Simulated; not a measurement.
# Electron–phonon scattering in WAu2 in the AlB2 type

Wanted: the electron–phonon coupling λ, α²F(ω) and the phonon-limited resistivity of WAu2 in the AlB2 type, on meshes from cheap to dear.

Calculated with an electronic-structure code; DFT PBE, scalar-relativistic, plane waves, PAW; PAW set soft_1.

The structure was built from a prototype and need not be the compound's stable phase.

### 1. Set-up

The structure is hexagonal, space group P6/mmm (No. 191). Conventional cell: a = 3.796 Å, b = 3.796 Å, c = 3.986 Å, α = 90.00°, β = 90.00°, γ = 120.00°. Nearest to W lie 12 Au at 2.96 Å. Au has 3 Au at 2.19 Å and 6 W at 2.96 Å nearest. Farther neighbours are not listed.

### 2. Rough relaxation

The start is far from rest, so a relaxation with loose thresholds does the first part.

input.yaml reads:

```yaml
crystal:
  lattice:
    - [3.79592, 0.0, 0.0]
    - [-1.89796, 3.28736, 0.0]
    - [0.0, 0.0, 3.98571]
  atoms:
    - { symbol: W, position: [0.0, 0.0, 0.0] }
    - { symbol: Au, position: [0.33333333, 0.66666667, 0.5] }
    - { symbol: Au, position: [0.66666667, 0.33333333, 0.5] }
kpoints:
  mp_grid: { grid: [6, 6, 6] }
hamiltonian:
  xc: pbe
  pseudopotentials: { kind: paw, paw: { folder: soft_1 } }
scf:
  occupations: { method: gaussian, width: 0.1 }
output:
  forces: true
  stress: true
  eigenvalues: true
relax:
  adjacent_minimum: "off"
  f_tol: 0.05
  max_steps: 80
  cell: { stress_tol: 0.5 }
```

Command:

```console
$ dft run input.yaml --threads 4 --pin off --max-ram 12288MiB --backend cpu --events-out ev --progress --plain --runs-dir out
```

Numbers of over 12 decimals in the logs are rounded to 6 here.

Output:

```text
The last accepted step is kept in <dir> (removed where the run ends without a failure and the disk answers)
Engine: dft, x86_64-unknown-linux-gnu
Pseudopotentials: kind: paw
Pseudopotential: W, paw, valence charge 14, recommended cutoff 420 eV (normal), soft_1/W.paw
Pseudopotential: Au, paw, valence charge 19, recommended cutoff 420 eV (normal), soft_1/Au.paw
Functional definition: PBE
  parameter kappa = 0.804
  parameter beta = 0.066725
  exchange = pbe_x(kappa = kappa, mu = beta*pi^2/3)
  correlation = pbe_c(beta = beta)
Crystal: 3 atoms, lattice volume = 49.736 Å³
Basis set: ecut = 420 eV, 985 PW (Γ), exchange–correlation on 54×54×54 points (8 copies of the dense FFT grid, shifted against one another)
Bands: 32, of which v1, the nominal top of the filled ones, is band 26 counted from 1 (25 counted from 0)
Symmetry: 24 space group operations
Space group: P6/mmm (ITA 191), of the structure as read, at distance tolerance 3.7e-5 Å
k-points: 28 of 216
Non-local potential: W, projectors of the file, l = 0: 3, l = 1: 2, l = 2: 2, l = 3: 1
Non-local potential: Au, projectors of the file, l = 0: 3, l = 1: 2, l = 2: 2, l = 3: 1
PAW form: soft (Blöchl's): semilocal exchange-correlation on the pseudo side does not see the compensation charge
PAW one-centre angular grid: W, 590 points (default); XC on 64 Gauss nodes
PAW one-centre angular grid: Au, 590 points (default); XC on 64 Gauss nodes
Initial density: superposition of atomic densities (chi_scale 0.1, normalization cell, long waves kept (reshape's long-wave potential 0.00 eV rms))
Initial wavefunctions: pseudopotential atomic-orbital guess
Functional: x = pbe(κ = 0.804, μ = 0.219515), c = pbe(β = 0.066725)
SCF iter   1: F=—  HF=-36682.643695 eV  |F-HF|=—  |Δ(HF+E_count)|=         —  Δρ=1.73e-1  dr2=2.98e1  ethr=3.10e-3  ⟨swp⟩=4.9  Hψ=3000  notcnv=0
preconditioner: auto → Kerker (q_TF=auto, 2.749 Å⁻¹)  [metal: Δε(μ)=0.016 eV  Ē_g=7.955 eV  σ=0.100 eV  W_gap=0.09  n_scr=20 (ndim 8)  ℏωp=27.9 eV  f_vac=0.000  D(μ)=4.50/eV (n_scr^D=58)]
SCF iter   2: F=—  HF=-36679.927606 eV  |F-HF|=—  |Δ(HF+E_count)|=    2.72e0  Δρ=9.22e-2  dr2=9.61e0  ethr=3.10e-3  ⟨swp⟩=2.2  Hψ=1616  notcnv=0  defer=32
SCF iter   3: F=—  HF=-36678.882398 eV  |F-HF|=—  |Δ(HF+E_count)|=    1.05e0  Δρ=3.25e-2  dr2=3.16e-1  ethr=3.10e-3  ⟨swp⟩=2.7  Hψ=1554  notcnv=0  defer=28
SCF iter   4: F=—  HF=-36678.827427 eV  |F-HF|=—  |Δ(HF+E_count)|=   5.50e-2  Δρ=9.95e-3  dr2=8.04e-2  ethr=6.08e-4  ⟨swp⟩=3.0  Hψ=1877  notcnv=0  defer=31
SCF iter   5: F=—  HF=-36678.819947 eV  |F-HF|=—  |Δ(HF+E_count)|=   7.48e-3  Δρ=3.99e-3  dr2=1.36e-2  ethr=1.55e-4  ⟨swp⟩=1.0  Hψ=890  notcnv=0  defer=31
SCF iter   6: F=—  HF=-36678.818532 eV  |F-HF|=—  |Δ(HF+E_count)|=   1.42e-3  Δρ=8.69e-4  dr2=6.10e-4  ethr=2.62e-5  ⟨swp⟩=1.0  Hψ=862  notcnv=0  defer=31
SCF iter   7: F=—  HF=-36678.818451 eV  |F-HF|=—  |Δ(HF+E_count)|=   8.12e-5  Δρ=1.72e-4  dr2=2.00e-5  ethr=1.17e-6  ⟨swp⟩=2.1  Hψ=1055  notcnv=0  defer=31
SCF iter   8: F=—  HF=-36678.818449 eV  |F-HF|=—  |Δ(HF+E_count)|=   1.66e-6  Δρ=2.83e-5  dr2=5.00e-7  ethr=3.85e-8  ⟨swp⟩=2.2  Hψ=1072  notcnv=0  defer=31
SCF iter   9: F=-36678.818449 eV  HF=-36678.818449 eV  |F-HF|=1.10e-8  |Δ(HF+E_count)|=   5.26e-8  Δρ=5.74e-6  dr2=2.24e-8  ethr=1.92e-10  ⟨swp⟩=9.9  Hψ=3579  notcnv=0
SCF 1 converged in 9 iterations: F = -36678.818449 eV  dr2 = 2.24e-8
  greatest PAW one-centre occupation: 1.000 electrons in one spin orbital (limit 2), on the Au atom at site 2 (counted from 0), in its partial waves of l = 0
relax step   1: F+E_penalty+E_count = -36678.81844920 eV  Δ(F+E_penalty+E_count) = +0.000e0 eV  max|allowed force component| = 3.207e-16 eV/Å  Δτ_max = 0.0000 Å  P = +75.913 GPa  Ω = 49.736 Å³  (9 SCF iters, dr2 threshold 1.00e-7 eV, accepted)
Crystal: 3 atoms, lattice volume = 54.358 Å³
Basis set: ecut = 420 eV, 1081 PW (Γ), exchange–correlation on 54×54×54 points (8 copies of the dense FFT grid, shifted against one another)
Initial density: handed on by an earlier stage of this run
Initial wavefunctions: those handed on with the density
iter 1 solved again at ethr=1.02e-3 eV; its pass at ethr=3.10e-3 eV (dr2=5.30e-1 eV) is discarded
SCF iter   1: F=—  HF=-36681.692385 eV  |F-HF|=—  |Δ(HF+E_count)|=         —  Δρ=1.93e-2  dr2=5.32e-1  ethr=1.02e-3  ⟨swp⟩=1.0  Hψ=4611  notcnv=0
preconditioner: auto → Kerker (q_TF=auto, 2.708 Å⁻¹)  [metal: Δε(μ)=0.026 eV  Ē_g=8.062 eV  σ=0.100 eV  W_gap=0.15  n_scr=20 (ndim 8)  ℏωp=26.7 eV  f_vac=0.000  D(μ)=3.22/eV (n_scr^D=28)]
SCF iter   2: F=—  HF=-36681.633290 eV  |F-HF|=—  |Δ(HF+E_count)|=   5.91e-2  Δρ=1.09e-2  dr2=1.81e-1  ethr=1.02e-3  ⟨swp⟩=1.0  Hψ=896  notcnv=0
SCF iter   3: F=—  HF=-36681.602589 eV  |F-HF|=—  |Δ(HF+E_count)|=   3.07e-2  Δρ=1.88e-3  dr2=1.45e-3  ethr=3.48e-4  ⟨swp⟩=1.9  Hψ=1094  notcnv=0  defer=10
SCF iter   4: F=—  HF=-36681.602360 eV  |F-HF|=—  |Δ(HF+E_count)|=   2.29e-4  Δρ=4.81e-4  dr2=3.11e-4  ethr=2.79e-6  ⟨swp⟩=2.5  Hψ=1596  notcnv=0  defer=10
SCF iter   5: F=—  HF=-36681.602316 eV  |F-HF|=—  |Δ(HF+E_count)|=   4.38e-5  Δρ=1.56e-4  dr2=2.36e-5  ethr=5.99e-7  ⟨swp⟩=2.0  Hψ=1080  notcnv=0  defer=10
SCF iter   6: F=—  HF=-36681.602269 eV  |F-HF|=—  |Δ(HF+E_count)|=   4.70e-5  Δρ=4.62e-5  dr2=1.35e-6  ethr=4.53e-8  ⟨swp⟩=1.9  Hψ=974  notcnv=0  defer=10
SCF iter   7: F=-36681.602269 eV  HF=-36681.602269 eV  |F-HF|=2.62e-8  |Δ(HF+E_count)|=   1.84e-7  Δρ=1.08e-5  dr2=6.55e-8  ethr=5.77e-10  ⟨swp⟩=7.8  Hψ=3509  notcnv=0
SCF 2 converged in 7 iterations: F = -36681.602269 eV  dr2 = 6.55e-8
relax step   2: F+E_penalty+E_count = -36681.60226877 eV  Δ(F+E_penalty+E_count) = -2.784e0 eV  max|allowed force component| = 1.480e-16 eV/Å  Δτ_max = 0.0000 Å  P = +33.556 GPa  Ω = 54.358 Å³  energy of the carried Pulay correction = -2.578e-3 eV  (7 SCF iters, dr2 threshold 3.00e-7 eV, accepted)
Crystal: 3 atoms, lattice volume = 55.909 Å³
Basis set: ecut = 420 eV, 1105 PW (Γ), exchange–correlation on 54×54×54 points (8 copies of the dense FFT grid, shifted against one another)
iter 1 solved again at ethr=6.80e-5 eV; its pass at ethr=3.10e-3 eV (dr2=3.53e-2 eV) is discarded
SCF iter   1: F=—  HF=-36683.349207 eV  |F-HF|=—  |Δ(HF+E_count)|=         —  Δρ=1.06e-2  dr2=3.51e-2  ethr=6.80e-5  ⟨swp⟩=1.1  Hψ=4574  notcnv=0
preconditioner: auto → Kerker (q_TF=auto, 2.696 Å⁻¹)  [metal: Δε(μ)=0.023 eV  Ē_g=7.575 eV  σ=0.100 eV  W_gap=0.13  n_scr=20 (ndim 8)  ℏωp=26.3 eV  f_vac=0.000  D(μ)=3.39/eV (n_scr^D=26)]
SCF iter   2: F=—  HF=-36683.343710 eV  |F-HF|=—  |Δ(HF+E_count)|=   5.50e-3  Δρ=5.61e-3  dr2=1.14e-2  ethr=6.75e-5  ⟨swp⟩=1.0  Hψ=896  notcnv=0
[...]
relax step   6: F+E_penalty+E_count = -36685.87021452 eV  Δ(F+E_penalty+E_count) = -6.740e-1 eV  max|allowed force component| = 1.542e-16 eV/Å  Δτ_max = 0.0000 Å  P = +0.338 GPa  Ω = 52.966 Å³  energy of the carried Pulay correction = -2.711e-3 eV  (6 SCF iters, dr2 threshold 3.00e-7 eV, accepted)
relax step   7: F+E_penalty+E_count = -36686.37992199 eV  Δ(F+E_penalty+E_count) = -5.097e-1 eV  max|allowed force component| = 4.934e-17 eV/Å  Δτ_max = 0.0000 Å  P = +2.373 GPa  Ω = 51.087 Å³  energy of the carried Pulay correction = -1.887e-3 eV  (6 SCF iters, dr2 threshold 3.00e-7 eV, accepted)
relax step   8: F+E_penalty+E_count = -36686.61877855 eV  Δ(F+E_penalty+E_count) = -2.389e-1 eV  max|allowed force component| = 1.850e-16 eV/Å  Δτ_max = 0.0000 Å  P = -1.974 GPa  Ω = 51.148 Å³  energy of the carried Pulay correction = -2.094e-3 eV  (6 SCF iters, dr2 threshold 3.00e-7 eV, accepted)
relax step   9: F+E_penalty+E_count = -36686.69037567 eV  Δ(F+E_penalty+E_count) = -7.160e-2 eV  max|allowed force component| = 5.860e-17 eV/Å  Δτ_max = 0.0000 Å  P = +0.208 GPa  Ω = 50.202 Å³  energy of the carried Pulay correction = -1.662e-3 eV  (6 SCF iters, dr2 threshold 3.00e-7 eV, accepted)
relax step  10: F+E_penalty+E_count = -36686.45529089 eV  Δ(F+E_penalty+E_count) = +2.351e-1 eV  max|allowed force component| = 2.776e-17 eV/Å  Δτ_max = 0.0000 Å  P = +6.192 GPa  Ω = 49.053 Å³  energy of the carried Pulay correction = -1.227e-3 eV  (6 SCF iters, dr2 threshold 3.00e-7 eV, rejected (line search))
relax step  11: F+E_penalty+E_count = -36686.70656229 eV  Δ(F+E_penalty+E_count) = -1.619e-2 eV  max|allowed force component| = 6.476e-17 eV/Å  Δτ_max = 0.0000 Å  P = -1.089 GPa  Ω = 50.351 Å³  energy of the carried Pulay correction = -1.782e-3 eV  (8 SCF iters, accepted)
relax step  12: F+E_penalty+E_count = -36686.70969329 eV  Δ(F+E_penalty+E_count) = -3.131e-3 eV  max|allowed force component| = 9.252e-18 eV/Å  Δτ_max = 0.0000 Å  P = +0.191 GPa  Ω = 50.040 Å³  energy of the carried Pulay correction = -1.636e-3 eV  (5 SCF iters, dr2 threshold 3.00e-7 eV, accepted)
relax step  13: F+E_penalty+E_count = -36686.71029983 eV  Δ(F+E_penalty+E_count) = -6.065e-4 eV  max|allowed force component| = 8.018e-17 eV/Å  Δτ_max = 0.0000 Å  P = +0.067 GPa  Ω = 50.079 Å³  energy of the carried Pulay correction = -1.649e-3 eV  (4 SCF iters, dr2 threshold 3.00e-7 eV, accepted)
relax step  14: F+E_penalty+E_count = -36686.82581820 eV  Δ(F+E_penalty+E_count) = -1.155e-1 eV  max|allowed force component| = 7.401e-17 eV/Å  Δτ_max = 0.0000 Å  P = +3.824 GPa  Ω = 50.079 Å³  stress off target by 5.65e0 GPa  SCF on the basis re-selected at this cell (its energy is not comparable with the rows above)  (6 SCF iters)
relax step  15: F+E_penalty+E_count = -36686.84505533 eV  Δ(F+E_penalty+E_count) = -1.924e-2 eV  max|allowed force component| = 2.776e-17 eV/Å  Δτ_max = 0.0000 Å  P = +1.004 GPa  Ω = 50.775 Å³  energy of the carried Pulay correction = -2.961e-4 eV  (6 SCF iters, dr2 threshold 3.00e-7 eV, accepted)
relax step  16: F+E_penalty+E_count = -36686.84637108 eV  Δ(F+E_penalty+E_count) = -1.316e-3 eV  max|allowed force component| = 9.252e-17 eV/Å  Δτ_max = 0.0000 Å  P = +0.067 GPa  Ω = 51.033 Å³  energy of the carried Pulay correction = -4.056e-4 eV  (5 SCF iters, dr2 threshold 3.00e-7 eV, accepted)
Basis set: ecut = 420 eV, 999 PW (Γ), exchange–correlation on 64×64×36 points (8 copies of the dense FFT grid, shifted against one another)
iter 1 solved again at ethr=8.07e-9 eV; its pass at ethr=3.10e-3 eV (dr2=4.20e-6 eV) is discarded
SCF iter   1: F=—  HF=-36686.846763 eV  |F-HF|=—  |Δ(HF+E_count)|=         —  Δρ=1.58e-4  dr2=5.49e-7  ethr=8.07e-9  ⟨swp⟩=3.4  Hψ=5682  notcnv=0
preconditioner: auto → Kerker (q_TF=auto, 2.737 Å⁻¹)  [metal: Δε(μ)=0.025 eV  Ē_g=8.162 eV  σ=0.100 eV  W_gap=0.14  n_scr=14 (ndim 8)  ℏωp=27.5 eV  f_vac=0.000  D(μ)=2.93/eV (n_scr^D=32)]
SCF iter   2: F=—  HF=-36686.846756 eV  |F-HF|=—  |Δ(HF+E_count)|=   6.79e-6  Δρ=8.09e-5  dr2=1.76e-7  ethr=1.06e-9  ⟨swp⟩=1.0  Hψ=896  notcnv=0
SCF iter   3: F=—  HF=-36686.846764 eV  |F-HF|=—  |Δ(HF+E_count)|=   7.65e-6  Δρ=3.55e-6  dr2=4.29e-9  ethr=3.38e-10  ⟨swp⟩=2.6  Hψ=1568  notcnv=0
SCF iter   4: F=-36686.846764 eV  HF=-36686.846764 eV  |F-HF|=6.55e-11  |Δ(HF+E_count)|=   3.15e-9  Δρ=1.34e-6  dr2=1.14e-9  ethr=5.77e-12  ⟨swp⟩=4.6  Hψ=3035  notcnv=0
SCF 17 converged in 4 iterations: F = -36686.846764 eV  dr2 = 1.14e-9
relax step  17: F+E_penalty+E_count = -36686.84676411 eV  Δ(F+E_penalty+E_count) = -3.930e-4 eV  max|allowed force component| = 8.327e-17 eV/Å  Δτ_max = 0.0000 Å  P = +0.062 GPa  Ω = 51.033 Å³  stress off target by 3.03e-1 GPa  SCF on the basis re-selected at this cell (its energy is not comparable with the rows above)  (4 SCF iters)
basis re-selected at this cell: Δ(F+E_penalty+E_count) = -3.930e-4 eV, ΔP = -0.004 GPa vs the last step (what re-selecting the basis moved, of the pressure what is left beyond the Pulay correction that the steps carried, after the strain that the cell walked since its last selection, with what the two solves' SCF thresholds leave and, on support functions, any second-order correction that the steps lacked; it is no measure of the basis error at this ecutwfc). The dense FFT grid was sized anew with the basis: this SCF ran on 32×32×18 points, the steps before it on 32×32×20, so part of this shift can come from that change (see relax.cell in the input reference). [rest of the remark cut]
SCF converged after 4 iterations
Free energy (F): -36686.846764 eV
Harris-Foulkes:  -36686.846764 eV  (|F-HF|=6.55e-11)
Internal energy: -36686.832112 eV  (E = F + TS)
E sigma→0 (E₀):  -36686.839438 eV
Entropy (-TS):   -0.014652 eV (-4.884 meV/atom)
Fermi energy:    21.322543 eV
--- Per-component energies (eV) ---
  E_band       = -529.991560
  E_kinetic    = 1572.298790
  E_local      = -4158.676760  (includes V_loc(G=0)·N_el)
  E_nonlocal   = 167.858899
  E_hartree    = 1795.781052
  E_xc         = -697.732047
  E_vxc        = -753.801521  (∫ρ·V_xc dr)
  E_paw        = -28037.693144  (= ΣΔE_a)
  E_vpaw       = -949.236023  (= ΣTr[D̂ρ^β])
  E_aug_tail   = 0.003307  (compensation charges beyond the density's cutoff)
  E_ewald      = -7328.672210
  E_smearing   = -0.014652  (= −TS)
  E_closure    = 0.000000  (closes the sum)
  Σ components = -36686.846764   (vs F -36686.846764, Δ=0.00e0)
--- Forces (eV/Å), atoms counted from 1 ---
  atom   1  W      0.00000000    -0.00000000     0.00000000
  atom   2  Au     0.00000000    -0.00000000     0.00000000
  atom   3  Au     0.00000000     0.00000000     0.00000000
  max |Σ_I F_I| component: 9.25e-18 eV/Å
--- Stress (GPa, compression-positive) ---
       -0.057828       0.000000      -0.000000
        0.000000      -0.057828       0.000000
       -0.000000       0.000000       0.303027
  P = ⅓ Tr σ = 0.0625 GPa (0.625 kbar)
--- Band table (eV; the first three rows and the last of 28) ---
  k-point 0: bands = [... 22 lower, 17.9583, 17.9583, 18.6203, 18.6203, 23.5868, 23.5868, 23.7493, 26.3902, ... 2 higher]
  k-point 1: bands = [... 22 lower, 17.4333, 18.9222, 19.8555, 19.8555, 22.3609, 22.3609, 24.0015, 26.1905, ... 2 higher]
  k-point 2: bands = [... 22 lower, 17.9078, 21.1126, 21.1126, 21.5025, 21.5025, 21.6988, 24.9540, 25.6260, ... 2 higher]
  k-point 27: bands = [... 22 lower, 20.0180, 20.0180, 20.1533, 20.1533, 22.1018, 22.9133, 24.6775, 24.6775, ... 2 higher]
--- Relaxed structure (15 steps of the walk, 14 accepted, 2 SCFs on fresh bases) ---
  F+E_penalty+E_count = -36686.84676411 eV   max|allowed force component| = 8.327e-17 eV/Å   (the final SCF, on the basis selected at the relaxed cell)
  cell:  # Å, volume = 51.0329 Å³
    - [4.680918, 0, 0.0]
    - [-2.340459, 4.053794, 0.0]
    - [0.0, 0.0, 2.689412]
  atoms:
    - { symbol: W, position: [0, 0, 0.0] }
    - { symbol: Au, position: [0.333333, 0.666667, 0.5] }
    - { symbol: Au, position: [0.666667, 0.333333, 0.5] }
```

Run time: 7.8 s. Hardware: 4 threads of Intel Xeon Platinum 8488C (Sapphire Rapids), shared host; peak memory 0.52 GiB.

Relaxation path:

| step | energy less that of the first step (eV) | largest force component (eV/Å) | pressure (GPa) | volume (Å³) |
| --- | --- | --- | --- | --- |
| 1 | 0.0000 | 0.0000 | 75.91 | 49.74 |
| 2 | -2.7838 | 0.0000 | 33.56 | 54.36 |
| 3 | -4.5233 | 0.0000 | 13.63 | 55.91 |
| 4 | -5.5622 | 0.0000 | 4.92 | 55.75 |
| 5 | -6.3778 | 0.0000 | 1.03 | 54.64 |
| 6 | -7.0518 | 0.0000 | 0.34 | 52.97 |
| 7 | -7.5615 | 0.0000 | 2.37 | 51.09 |
| 8 | -7.8003 | 0.0000 | -1.97 | 51.15 |
| 9 | -7.8719 | 0.0000 | 0.21 | 50.20 |
| 10 | -7.6368 | 0.0000 | 6.19 | 49.05 |
| 11 | -7.8881 | 0.0000 | -1.09 | 50.35 |
| 12 | -7.8912 | 0.0000 | 0.19 | 50.04 |
| 13 | -7.8919 | 0.0000 | 0.07 | 50.08 |
| 14* | -8.0074 | 0.0000 | 3.82 | 50.08 |
| 15 | -8.0266 | 0.0000 | 1.00 | 50.78 |
| 16 | -8.0279 | 0.0000 | 0.07 | 51.03 |
| 17* | -8.0283 | 0.0000 | 0.06 | 51.03 |

Relaxation steps marked * repeat the geometry before them on a plane-wave basis chosen anew for their cell, so energy and pressure can jump there. Relaxation step 10 was tried and not accepted.

Forces are held to the 24 operations that the run works with; a distortion that breaks them can't arise in this run.

```
     cell as run  before  after   change
           a (Å)   3.796  4.681  +23.3 %
           b (Å)   3.796  4.681  +23.3 %
           c (Å)   3.986  2.689  -32.5 %
volume (Å³/atom)   16.58  17.01   +2.6 %
```

Final coordinates:

```
W Au
1.0
     4.68092    0.00000    0.00000
    -2.34046    4.05379    0.00000
     0.00000    0.00000    2.68941
W Au
1 2
Cartesian
  0.0000 0.0000 0.0000
  0.0000 2.7025 1.3447
  2.3405 1.3513 1.3447
```

Numbers from this step:

- pressure: 0.06246 GPa
- volume per atom: 17.01 Å³/atom
- metallic on mesh: yes
- gap on the k-mesh: 0 eV

The largest force is now zero by symmetry and the largest stress component 0.30 GPa.

### 3. Relaxing cell and atoms

The structure is brought to rest under this functional.

input.yaml, the sections that differ from step 2:

```yaml
crystal:
  lattice:
    - [4.6809182096, 0.0, 0.0]
    - [-2.3404591048, 4.0537940825, 0.0]
    - [0.0, 0.0, 2.6894118281]
  atoms:
    - { symbol: W, position: [0.0, 0.0, 0.0] }
    - { symbol: Au, position: [0.3333333333, 0.6666666667, 0.5] }
    - { symbol: Au, position: [0.6666666667, 0.3333333333, 0.5] }
kpoints:
  mp_grid: { grid: [9, 9, 12] }
relax:
  adjacent_minimum: "off"
  f_tol: 0.005
  max_steps: 80
  cell: { stress_tol: 0.05 }
# hamiltonian, scf, output: as in step 2
```

Output:

```text
[the first part of the log is left out]
  E_vxc        = -753.784522  (∫ρ·V_xc dr)
  E_paw        = -28037.595916  (= ΣΔE_a)
  E_vpaw       = -949.085583  (= ΣTr[D̂ρ^β])
  E_aug_tail   = 0.003306  (compensation charges beyond the density's cutoff)
  E_ewald      = -7327.855144
  E_smearing   = -0.015983  (= −TS)
  E_closure    = 0.000000  (closes the sum)
  Σ components = -36686.835389   (vs F -36686.835389, Δ=0.00e0)
[...]
--- Stress (GPa, compression-positive) ---
       -0.004071       0.000000       0.000000
        0.000000      -0.004071       0.000000
        0.000000       0.000000      -0.003621
  P = ⅓ Tr σ = -0.0039 GPa (-0.039 kbar)
--- Band table (eV; the first three rows and the last of 84) ---
[...]
--- Relaxed structure (4 steps of the walk, 4 accepted, 1 SCFs on fresh bases) ---
[...]
cell:  # Å, volume = 51.0666 Å³
    - [4.665156, 0, 0.0]
    - [-2.332578, 4.040143, 0.0]
    - [0.0, 0.0, 2.709408]
  atoms:
    - { symbol: W, position: [0, 0, 0.0] }
    - { symbol: Au, position: [0.333333, 0.666667, 0.5] }
    - { symbol: Au, position: [0.666667, 0.333333, 0.5] }
```

It took 4.9 s on 4 threads; peak memory 0.59 GiB; 17 s of CPU time.

Step by step:

```
step  energy less that of the first step (eV)  largest force component (eV/Å)  pressure (GPa)  volume (Å³)
   1                                   0.0000                          0.0000            0.43        51.03
   2                                  -0.0003                          0.0000           -0.50        51.14
   3                                  -0.0044                          0.0000           -0.02        51.07
   4                                  -0.0044                          0.0000            0.00        51.07
   5                                  -0.0044                          0.0000            0.00        51.07
```

The log counts 1 steps on a newly chosen plane-wave basis, not all of them marked here; energy and pressure can jump at such steps.

```csv
"conventional cell, symmetrised",before,after,change
a (Å),4.681,4.665,-0.3 %
b (Å),4.681,4.665,-0.3 %
c (Å),2.689,2.709,+0.7 %
volume (Å³/atom),17.01,17.02,+0.1 %
```

The relaxed structure:

```cif
data_structure
_symmetry_space_group_name_H-M 'P 1'
_symmetry_Int_Tables_number 1
_cell_length_a 4.6652
_cell_length_b 4.6652
_cell_length_c 2.7094
_cell_angle_alpha 90.000
_cell_angle_beta 90.000
_cell_angle_gamma 120.000
_cell_volume 51.07
loop_
_atom_site_label
_atom_site_type_symbol
_atom_site_fract_x
_atom_site_fract_y
_atom_site_fract_z
_atom_site_occupancy
W1 W 0.00000 0.00000 0.00000 1
Au2 Au 0.33333 0.66667 0.50000 1
Au3 Au 0.66667 0.33333 0.50000 1
```

This step gave:

```yaml
pressure: -0.003921 GPa
volume_per_atom: 17.02 Å³/atom
```

The largest force is now zero by symmetry and the largest stress component 0.0041 GPa.

(Part 1 of 4 ends here.)

[Logs are printed without paths, hosts, clocks, repeated set-up lines and the standing remarks that a program may print on its own settings, such as how far it seeks lower states.]

[Hosts, paths, dates, database ids (printed as entryN), source tags and the programs' standing remarks are cut or masked in the printed files.]
